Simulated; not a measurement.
# Stack of 1T-PtSSe under Ga2Se2, shifted by a third of the diagonal in a perpendicular field

What dipole does a perpendicular field induce in the stack of 1T-PtSSe under Ga2Se2, shifted by a third of the diagonal, and does the gap follow? A positive field points along +c.

Method: plane-wave DFT, PBE-D3(BJ), built-in PAW.

Report form: the programs' logs are mostly left out.

### 1. Starting point

The cell holds 7 atoms: 3 Se, 1 Pt, 1 S and 2 Ga. Its edges and angles: a = 3.741 Å, b = 3.741 Å, c = 50.442 Å, α = 90.0°, β = 90.0°, γ = 120.0°. Regions: layer 1: 1T-PtSSe, 3 atoms (1 Se, 1 Pt and 1 S); layer 2: Ga2Se2, 4 atoms (2 Se and 2 Ga). Vacuum lies along c.

Coordinates:

```cif
data_structure
_symmetry_space_group_name_H-M 'P 1'
_symmetry_Int_Tables_number 1
_cell_length_a 3.7410
_cell_length_b 3.7410
_cell_length_c 50.4415
_cell_angle_alpha 90.000
_cell_angle_beta 90.000
_cell_angle_gamma 120.000
_cell_volume 611.36
loop_
_atom_site_label
_atom_site_type_symbol
_atom_site_fract_x
_atom_site_fract_y
_atom_site_fract_z
_atom_site_occupancy
Se1 Se 0.66667 0.33333 0.40344 1
Pt2 Pt 0.00000 0.00000 0.42778 1
S3 S 0.33333 0.66667 0.44551 1
Se4 Se 0.66667 0.33333 0.50598 1
Ga5 Ga 0.33333 0.66667 0.52708 1
Ga6 Ga 0.33333 0.66667 0.57546 1
Se7 Se 0.66667 0.33333 0.59656 1
```

### 2. Relaxation

The starting cell is a guess, so the in-plane lattice and the atoms are relaxed first, with the slab cut off from its images along the normal.

Input file input.yaml:

```yaml
crystal:
  lattice:
    - [3.741, 0.0, 0.0]
    - [-1.8705, 3.2398010356, 0.0]
    - [0.0, 0.0, 50.4415126246]
  atoms:
    - { symbol: Se, position: [0.6666666667, 0.3333333333, 0.4034375446] }
    - { symbol: Pt, position: [0.0, 0.0, 0.4277821844] }
    - { symbol: S, position: [0.3333333333, 0.6666666667, 0.4455141505] }
    - { symbol: Se, position: [0.6666666667, 0.3333333333, 0.5059802198] }
    - { symbol: Ga, position: [0.3333333333, 0.6666666667, 0.5270849099] }
    - { symbol: Ga, position: [0.3333333333, 0.6666666667, 0.5754577653] }
    - { symbol: Se, position: [0.6666666667, 0.3333333333, 0.5965624554] }
  periodic: [true, true, false]
kpoints:
  mp_grid: { grid: [12, 12, 1] }
hamiltonian:
  xc: pbe
  dispersion: d3bj
scf:
  occupations: { method: fermi_dirac, width: 0.05 }
  convergence: { dr2_threshold: 1.0e-09 }
relax:
  f_tol: 0.004
  max_steps: 90
  cell: {}
output:
  write_potential: true
  write_density: true
  volumetric_format: npy
```

The run is started by

```console
$ dft run input.yaml --threads 4 --pin off --max-ram 8192MiB --backend cpu --events-out ev --progress --plain --runs-dir out
```

Elapsed: 8.2 min, on 4 threads of Intel Xeon at 2.50GHz (Skylake/Cascade Lake), shared host; peak memory 1.4 GiB; 25 min of CPU time.

Relaxation path:

| step | energy less that of the first step (eV) | largest force component (eV/Å) | volume (Å³) |
| --- | --- | --- | --- |
| 1 | 0.0000 | 2.6978 | 611.36 |
| 2 | -0.4975 | 0.2040 | 608.85 |
| 3 | -0.5147 | 0.0579 | 600.85 |
| 4 | -0.5155 | 0.0117 | 598.93 |
| 5 | -0.5155 | 0.0057 | 598.65 |
| 6 | -0.5155 | 0.0010 | 598.72 |
| 7* | -0.5149 | 0.0011 | 598.72 |

Relaxation steps marked * repeat the geometry before them on a plane-wave basis chosen anew for their cell, so energy and pressure can jump there. Relaxation step 5 was tried and not accepted.

Forces are held to the 6 operations that the run works with; a distortion that breaks them can't arise in this run.

| cell as run | before | after | change |
| --- | --- | --- | --- |
| a (Å) | 3.741 | 3.702 | -1.0 % |
| b (Å) | 3.741 | 3.702 | -1.0 % |

The atoms that moved most (Å, along periodic axes as changes of fractional coordinates times the final cell, across vacuum about the mean position):

| atom | dx | dy | dz | length |
| --- | --- | --- | --- | --- |
| Se1 | 0.000 | 0.000 | -0.197 | 0.197 |
| Se7 | 0.000 | 0.000 | 0.187 | 0.187 |
| S3 | 0.000 | 0.000 | 0.156 | 0.156 |
| Pt2 | 0.000 | 0.000 | -0.117 | 0.117 |
| Se4 | 0.000 | 0.000 | -0.105 | 0.105 |
| Ga6 | 0.000 | 0.000 | 0.039 | 0.039 |
| Ga5 | 0.000 | 0.000 | 0.037 | 0.037 |

The lattice constant a goes from 3.741 to 3.702 Å.

### 3. Single point, field 0, start network

A sawtooth potential applies the field, turning back in the middle of the vacuum. With the dipole correction the typed value is the field outside the slab. The induced dipole is small, so the SCF threshold is tight.

The cell differs from the one that the last finished run ended in (c 50.442 → 28.125 Å).

Input file input.yaml:

```yaml
crystal:
  lattice:
    - [3.7021395315, 0.0, 0.0]
    - [-1.8510697657, 3.2061468826, 0.0]
    - [0.0, 0.0, 28.1253753176]
  atoms:
    - { symbol: Se, position: [0.6666666667, 0.3333333333, 0.3199957298] }
    - { symbol: Pt, position: [0.0, 0.0, 0.3665138302] }
    - { symbol: S, position: [0.3333333333, 0.6666666667, 0.408009512] }
    - { symbol: Se, position: [0.6666666667, 0.3333333333, 0.5071883087] }
    - { symbol: Ga, position: [0.3333333333, 0.6666666667, 0.5500855391] }
    - { symbol: Ga, position: [0.3333333333, 0.6666666667, 0.6369039053] }
    - { symbol: Se, position: [0.6666666667, 0.3333333333, 0.6800042702] }
kpoints:
  mp_grid: { grid: [12, 12, 1] }
  band_path:
    path: [[0, 0, 0], [0.5, 0, 0], [0.33333333, 0.33333333, 0], [0, 0, 0]]
    npoints: 16
hamiltonian:
  xc: pbe
  dispersion: d3bj
scf:
  occupations: { method: fermi_dirac, width: 0.02585 }
  convergence: { dr2_threshold: 1.0e-10 }
efield:
  axis: 3
  dipole_correction: true
  ramp_position: 0.97
  ramp_width: 0.06
  amplitude: 0
output:
  dos: { projected: true, e_range: [-6, 5] }
  write_potential: true
  write_density: true
  volumetric_format: npy
  elf: true
```

Elapsed: 64 s, on 4 threads; peak memory 1.2 GiB.

This step gave:

```yaml
dipole_along_the_normal: -0.02252 e·Å
gap_along_the_path: 0.9454 eV
smallest_direct_gap_along_the_path: 1.218 eV
step_between_the_vacuum_levels: 0.3433 eV
ionisation_energy_upper_face: 5.377 eV
electron_affinity_upper_face: 4.431 eV
ionisation_energy_lower_face: 5.033 eV
gap_the_smaller_of_path_and_mesh: 0.9454 eV
```

Running mean over a fixed 2.8 Å (it still follows the layers) of the planar mean; the ramp of the sawtooth is left out. Table of electron's electrostatic potential energy less the Fermi level by z:

z (Å), electron's electrostatic potential energy less the Fermi level (eV) and a bar from the least value:
```
      3.5       4.56 #############################
      4.0       4.56 #############################
      4.5       4.56 #############################
      5.0       4.55 #############################
      5.5       4.55 #############################
      6.0       4.51 #############################
      6.5       4.34 #############################
      7.0       3.65 ###########################
      7.5       2.30 ########################
      8.0       0.64 #####################
      8.5      -1.73 ################
      9.0      -4.80 #########
      9.5      -7.50 ###
     10.0      -8.77 #
     10.5      -9.02 
     11.0      -7.96 ##
     11.5      -5.35 ########
     12.0      -2.41 ##############
     12.5      -0.72 ##################
     13.0      -0.15 ###################
     13.5      -0.59 ##################
     14.0      -2.10 ###############
     14.5      -3.58 ############
     15.0      -4.06 ###########
     15.5      -3.32 ############
     16.0      -2.59 ##############
     16.5      -2.13 ###############
     17.0      -2.19 ###############
     17.5      -2.70 ##############
     18.0      -3.50 ############
     18.5      -4.07 ###########
     19.0      -3.24 ############
     19.5      -1.58 ################
     20.0       0.44 ####################
     20.5       2.25 ########################
     21.0       3.71 ###########################
     21.5       4.60 #############################
     22.0       4.83 ##############################
     22.5       4.89 ##############################
     23.0       4.90 ##############################
     23.5       4.90 ##############################
     24.0       4.90 ##############################
     24.5       4.90 ##############################
     25.0       4.90 ##############################
```

The density of states has structure finer than the step of the table below, so its rows give means over 0.25 eV, whole bins alone (the curve runs from -6 to 2.46 eV). Peaks (eV: height): -4.760: 10.7, -3.380: 15.4, -3.330: 16.9, -3.110: 13.5, -2.990: 15.0, -2.420: 13.7, -1.310: 10.4.

The density of states by energy, zero at the Fermi level of the run, which the smearing sets inside the gap; means over each step:

| energy (eV) | density of states (states/eV a cell) |
| --- | --- |
| -5.75 | 3.68 |
| -5.50 | 3.09 |
| -5.25 | 1.84 |
| -5.00 | 2.45 |
| -4.75 | 5.01 |
| -4.50 | 4.87 |
| -4.25 | 5.26 |
| -4.00 | 5.47 |
| -3.75 | 2.06 |
| -3.50 | 4.93 |
| -3.25 | 7.52 |
| -3.00 | 8.82 |
| -2.75 | 5.09 |
| -2.50 | 8.06 |
| -2.25 | 5.78 |
| -2.00 | 5.20 |
| -1.75 | 5.71 |
| -1.50 | 6.19 |
| -1.25 | 5.08 |
| -1.00 | 0.964 |
| -0.75 | 0.789 |
| -0.50 | 1.09 |
| -0.25 | 0 |
| 0.00 | 0 |
| 0.25 | 0 |
| 0.50 | 1.76 |
| 0.75 | 3.76 |
| 1.00 | 3.60 |
| 1.25 | 3.75 |
| 1.50 | 2.52 |
| 1.75 | 3.22 |
| 2.00 | 3.54 |
| 2.25 | 2.92 |

Projected DOS per atom over height of the atomic layer and energy from the Fermi level. Layers: Se Pt S Se Ga Ga Se from below.

Values in states/eV, 22 rows by 7 columns, each cell a mean:
```
0.03 0.02 0.05 0.56 0.79 0.83 0.57
0.23 0.18 0.22 0.56 0.73 0.84 0.58
0.77 0.59 0.63 0.13 0.17 0.17 0.11
1.36 1.18 1.13 0.04 0.10 0.06 0.05
1.15 1.13 1.09 0.04 0.07 0.02 0.02
0.06 0.07 0.06 0.00 0.00 0.00 0.00
0.00 0.00 0.00 0.00 0.00 0.00 0.00
0.08 0.04 0.18 0.15 0.04 0.04 0.11
0.18 0.08 0.22 0.15 0.05 0.04 0.08
0.72 0.32 0.86 0.53 0.24 0.18 0.62
1.36 0.98 1.39 0.86 0.36 0.31 0.87
0.79 0.71 0.85 0.95 0.47 0.45 1.02
1.05 1.11 0.80 1.33 0.48 0.49 1.43
0.56 0.84 0.48 1.32 0.34 0.42 1.60
0.74 2.48 0.60 1.38 0.39 0.42 1.38
0.32 2.61 0.32 0.89 0.36 0.37 0.78
0.22 1.00 0.23 0.64 0.38 0.40 0.69
0.41 2.22 0.60 0.70 0.46 0.45 0.70
1.03 2.15 0.95 0.42 0.26 0.20 0.32
0.53 1.06 0.40 0.20 0.11 0.09 0.15
0.59 0.91 0.56 0.18 0.12 0.12 0.17
0.87 2.08 1.14 0.24 0.14 0.15 0.19
```
Columns: height of the atomic layer (Å) from 9 to 19.1 (not evenly spaced); rows upwards: energy from the Fermi level (eV) from -5.96 to 2.41.

Electronic bands along the path, in eV, zero at the Fermi level of the run, which the smearing sets inside the gap:

| point | band 46 | band 47 | band 48 | band 49 | band 50 | band 51 | band 52 | band 53 |
| --- | --- | --- | --- | --- | --- | --- | --- | --- |
| Γ | -1.25 | -1.14 | -1.14 | -0.64 | 1.64 | 1.88 | 1.88 | 2.44 |
| halfway | -1.72 | -1.60 | -1.32 | -0.96 | 0.47 | 1.47 | 2.06 | 2.42 |
| M | -2.67 | -2.43 | -2.27 | -2.14 | 1.15 | 1.50 | 1.63 | 1.64 |
| halfway | -2.60 | -2.34 | -2.25 | -1.83 | 0.86 | 1.18 | 1.98 | 2.24 |
| K | -2.56 | -2.45 | -2.10 | -1.84 | 0.52 | 1.09 | 1.56 | 2.58 |
| halfway | -2.01 | -1.79 | -1.25 | -0.95 | 0.68 | 0.92 | 2.66 | 2.84 |
| Γ | -1.25 | -1.14 | -1.14 | -0.64 | 1.64 | 1.88 | 1.88 | 2.44 |

ELF in the ca plane at fractional y = 0.667, with atoms of S and Ga within 0.2 Å of it. It is the smooth field of the valence electrons, not physical close to the nuclei.

Ten even steps from '0' (0.00) to '9' (0.94), each cell a mean:
```
00000000000024567764332221001577765311111246
00000000000124677764333210002677765310001246
00000000000023566654222332101567765321111246
00000000000012344432225676510245653223443234
00000000000000111111247888851023322224753222
00000000000000000000267448982001220014742001
00000000000000000000266117982001210113741001
00000000000000000000268558972001220024742001
00000000000000112211247888840023432234653222
00000000000012345543224665410256653223433235
```
Columns run along c (16.0 Å, from fractional 0.10 to 0.67 of the cell), rows up along a (3.7 Å). Atoms in or near the plane, at fractional coordinates: S at (0.41, 0.33), Ga at (0.55, 0.33), Ga at (0.64, 0.33).

Valence density in the ca plane at fractional y = 0.667, with atoms of S and Ga within 0.2 Å of it. It is the smooth field of the valence electrons, not physical close to the nuclei.

Ten steps, logarithmic in the rise over the least value, from '0' (0 e/Å³) to '9' (31 e/Å³), each cell a mean:
```
00000000000000001122221100000011111000000001
00000000000000011222221100000011111000000001
00000000000000001111211100000011111000000011
00000000000000000111111111000001111110001111
00000000000000000000112222100000123321112332
00000000000000000000012223210000137852124874
00000000000000000000013213210000149962125995
00000000000000000000012323210000136742114773
00000000000000000000112222100000112221111221
00000000000000000111111111000001111100000111
```
Columns run along c (16.0 Å, from fractional 0.10 to 0.67 of the cell), rows up along a (3.7 Å). Atoms in or near the plane, at fractional coordinates: S at (0.41, 0.33), Ga at (0.55, 0.33), Ga at (0.64, 0.33).

Electrostatic potential energy in the ca plane at fractional y = 0.667, with atoms of S and Ga within 0.2 Å of it. With pseudopotentials it is smooth inside the atoms' cores, unlike the true potential.

Ten even steps from '0' (-23 eV) to '9' (6 eV), each cell a mean:
```
99999999999999999987777667899999987778889999
99999999999999999987666556899999986678999999
99999999999999999988777667889999987778889999
99999999999999999998888887777899998876678887
99999999999999999999999886212699998852125775
99999999999999999999999972000389998720002662
99999999999999999999999971000179998620002651
99999999999999999999999973000389998730003762
99999999999999999999999886323799998863236885
99999999999999999998888777778999998877778888
```
Columns run along c (16.0 Å, from fractional 0.06 to 0.63 of the cell; values clipped at the 3rd and 97th percentile), rows up along a (3.7 Å). Atoms in or near the plane, at fractional coordinates: S at (0.41, 0.33), Ga at (0.55, 0.33).

The gap is 0.95 eV, with the valence edge 5.38 eV and the conduction edge 4.43 eV under the upper vacuum level. Spin-orbit coupling, left out in this run, matters for the bands of elements this heavy.

### 4. Atoms held, field 0.1 V/Å

input.yaml, as its differences from that of step 3:

```diff
@@ -27,7 +27,6 @@
   dipole_correction: true
-  ramp_position: 0.97
-  ramp_width: 0.06
-  amplitude: 0
+  ramp_position: 0.9609
+  ramp_width: 0.0782
+  amplitude: 0.1
 output:
-  dos: { projected: true, e_range: [-6, 5] }
   write_potential: true
@@ -35,2 +34 @@
   volumetric_format: npy
-  elf: true
```

Wall time 66 s (4 threads); peak memory 1.1 GiB; 4 min of CPU time.

The dipole is 0.0535 e·Å, 0.0760 e·Å from its value without field, and the gap 0.906 eV.

### 5. Single point, field -0.1 V/Å

input.yaml, as its differences from that of step 4:

```diff
@@ -29,3 +29,3 @@
   ramp_width: 0.0782
-  amplitude: 0.1
+  amplitude: -0.1
 output:
```

Elapsed: 59 s, on 4 threads; peak memory 1.1 GiB.

The dipole is -0.0984 e·Å, -0.0759 e·Å from its value without field, and the gap 0.979 eV.

### 6. Response, atoms held

This step: plane-wave DFT, PBE-D3(BJ), built-in PAW; response to a field along the normal, atoms held.

The dipoles give the slope, and the difference of two potentials shows where the field is screened.

Numbers from this step:

| Item | Value |
| --- | --- |
| equivalent conductor thickness p/(ε₀AE) | 11.58 Å |
| distance between the outer atoms | 10.13 Å |

Dipole of the cell against applied field:

| applied field (V/Å) | dipole of the cell (e·Å) |
| --- | --- |
| -0.1000 | -0.0984 |
| 0.0000 | -0.0225 |
| 0.1000 | 0.0535 |

Local field over the applied field, running mean. From the potentials at -0.1 and 0.1 V/Å; running mean over 2.8 Å. Table of local field over applied field by z:

| z (Å) | local field over applied field |
| --- | --- |
| 4.5 | 0.997 |
| 5.0 | 0.993 |
| 5.5 | 0.980 |
| 6.0 | 0.950 |
| 6.5 | 0.884 |
| 7.0 | 0.770 |
| 7.5 | 0.622 |
| 8.0 | 0.459 |
| 8.5 | 0.297 |
| 9.0 | 0.161 |
| 9.5 | 0.0709 |
| 10.0 | 0.0320 |
| 10.5 | 0.0323 |
| 11.0 | 0.0656 |
| 11.5 | 0.118 |
| 12.0 | 0.163 |
| 12.5 | 0.184 |
| 13.0 | 0.182 |
| 13.5 | 0.157 |
| 14.0 | 0.116 |
| 14.5 | 0.0810 |
| 15.0 | 0.0634 |
| 15.5 | 0.0599 |
| 16.0 | 0.0763 |
| 16.5 | 0.0980 |
| 17.0 | 0.0952 |
| 17.5 | 0.0754 |
| 18.0 | 0.0695 |
| 18.5 | 0.0870 |
| 19.0 | 0.142 |
| 19.5 | 0.255 |
| 20.0 | 0.412 |
| 20.5 | 0.578 |
| 21.0 | 0.736 |
| 21.5 | 0.865 |
| 22.0 | 0.942 |
| 22.5 | 0.978 |
| 23.0 | 0.992 |
| 23.5 | 0.997 |
| 24.0 | 0.999 |

Electrons, planar mean, per unit field. Table of induced electron density by z:

| z (Å) | induced electron density (e/Å³ per V/Å) |
| --- | --- |
| 4.5 | 9.3e-6 |
| 5.0 | 2.7e-5 |
| 5.5 | 7.7e-5 |
| 6.0 | 2.1e-4 |
| 6.5 | 5.3e-4 |
| 7.0 | 0.00124 |
| 7.5 | 0.00251 |
| 8.0 | 0.00328 |
| 8.5 | 0.00176 |
| 9.0 | 0.00108 |
| 9.5 | 4.4e-4 |
| 10.0 | -1.2e-4 |
| 10.5 | -2.1e-4 |
| 11.0 | -3.1e-4 |
| 11.5 | -8.4e-4 |
| 12.0 | -0.00122 |
| 12.5 | -8.7e-4 |
| 13.0 | 7.8e-4 |
| 13.5 | 0.00139 |
| 14.0 | 8.8e-4 |
| 14.5 | 5.0e-4 |
| 15.0 | -4.0e-4 |
| 15.5 | -0.00115 |
| 16.0 | 2.6e-4 |
| 16.5 | 3.2e-4 |
| 17.0 | -7.0e-4 |
| 17.5 | 2.1e-4 |
| 18.0 | 0.00117 |
| 18.5 | -6.9e-6 |
| 19.0 | -7.2e-4 |
| 19.5 | -0.00144 |
| 20.0 | -0.00335 |
| 20.5 | -0.00294 |
| 21.0 | -0.00149 |
| 21.5 | -6.2e-4 |
| 22.0 | -2.4e-4 |
| 22.5 | -8.5e-5 |
| 23.0 | -2.9e-5 |
| 23.5 | -9.6e-6 |
| 24.0 | -3.1e-6 |

The smaller of the gaps on the path and on the k-mesh, counted as 0 under 0.03 eV. Table of gap by applied field:

| applied field (V/Å) | gap (eV) |
| --- | --- |
| -0.1000 | 0.979 |
| 0.0000 | 0.945 |
| 0.1000 | 0.906 |

By hand: between -0.1 and 0.1 V/Å the dipole changes by 0.1519 e·Å, a slope of 0.7597 e·Å²/V. A perfect conductor of thickness t has p = ε₀AEt, so t = 180.95 × 0.7597 / 11.870 = 11.58 Å (e/ε₀ = 180.95 V·Å, A in Å²).

The induced dipole is that of a conductor 11.58 Å thick.

### 7. What came out

| Quantity | Value |
| --- | --- |
| gap without field | 0.945 eV |
| ionisation energy, upper face | 5.38 eV |
| electron affinity, upper face | 4.43 eV |
| step between the vacuum levels | 0.343 eV |
| equivalent conductor thickness, atoms held | 11.6 Å |

The induced dipole equals that of a perfect conductor 11.58 Å thick, while the outer atoms lie 10.13 Å apart; an out-of-plane ε follows only once a thickness t is chosen, by 1 − 1/ε = 11.58 Å / t. The two faces differ: the vacuum level above lies 0.34 eV higher than the one below. The gap goes from 0.95 eV to 0.98 eV at -0.1 V/Å. Semilocal functionals give gaps that are too small, and excitons are not included. Spin-orbit coupling is left out, which matters for the bands of elements this heavy.

[Logs are printed without paths, hosts, clocks, repeated set-up lines and the standing remarks that a program may print on its own settings, such as how far it seeks lower states.]

[Hosts, paths, dates, database ids (printed as entryN), source tags and the programs' standing remarks are cut or masked in the printed files.]

[Maps of the electrostatic potential energy from the program leave out the sawtooth potential of an applied field or a dipole correction, so their vacuum need not be flat; planar profiles and work functions include it.]
